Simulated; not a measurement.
```json
{"subject": "Simulated STM of Au(110)-(3x1)-S, longbridge site", "lattice_ang": [[4.08, 0.0, 0.0], [0.0, 8.655, 0.0], [0.0, 0.0, 24.1407]], "atoms": [["Au", 0.0, 0.0, 0.3521], ["Au", 0.0, 0.3333, 0.3521], ["Au", 0.0, 0.6667, 0.3521], ["Au", 0.5, 0.1667, 0.4119], ["Au", 0.5, 0.5, 0.4119], ["Au", 0.5, 0.8333, 0.4119], ["Au", 0.0, 0.0, 0.4732], ["Au", 1.0, 0.3314, 0.4707], ["Au", 1.0, 0.6686, 0.4707], ["Au", 0.5, 0.1674, 0.5334], ["Au", 0.5, 0.5, 0.5328], ["Au", 0.5, 0.8326, 0.5334], ["Au", 0.0, 0.0, 0.5961], ["Au", 1.0, 0.3388, 0.5872], ["Au", 1.0, 0.6612, 0.5872], ["S", 0.5, 0.0, 0.6422]], "method": "plane-wave DFT, PBEsol, built-in PAW; Tersoff-Hamann images (and 1 further level or step)", "program": "unnamed code", "settings_of_one_run": "cutoff 420 eV, 14×8×1 k-mesh, Fermi-Dirac occupations, smearing width 0.05 eV, surface Au(110)-(3x1)-S, longbridge site, biases (-0.2, -0.7, -1.5, 0.2, 0.7, 1.5) V, heights (3.5) Å, PAW set soft 2", "cost": "4 runs, 20 min in all on 4 threads of Arm Neoverse V1, shared host (the runs of this entry)", "notes": "This run has no spin polarisation although its electron count is odd. The program’s warnings: xc potential rough in thin density. The in-plane cell was held at the value typed in, not relaxed. Spin-orbit coupling is left out, which matters for the bands of elements this heavy.", "results": {"work_function": "5.38 eV", "filled_states_sample_bias_minus_0p2_v_setpoint_the_mean_density_at_3p5_a": "corrugation 1.2 Å, highest over S", "filled_states_sample_bias_minus_0p7_v_setpoint_the_mean_density_at_3p5_a": "corrugation 1.0 Å, highest over S", "filled_states_sample_bias_minus_1p5_v_setpoint_the_mean_density_at_3p5_a": "corrugation 1.1 Å, highest over S", "empty_states_sample_bias_plus_0p2_v_setpoint_the_mean_density_at_3p5_a": "corrugation 1.7 Å, highest over S", "empty_states_sample_bias_plus_0p7_v_setpoint_the_mean_density_at_3p5_a": "corrugation 1.6 Å, highest over S", "empty_states_sample_bias_plus_1p5_v_setpoint_the_mean_density_at_3p5_a": "corrugation 0.97 Å, highest over S"}}
```

[Logs are printed without paths, hosts, clocks, repeated set-up lines and the standing remarks that a program may print on its own settings, such as how far it seeks lower states.]

[Hosts, paths, dates, database ids (printed as entryN), source tags and the programs' standing remarks are cut or masked in the printed files.]
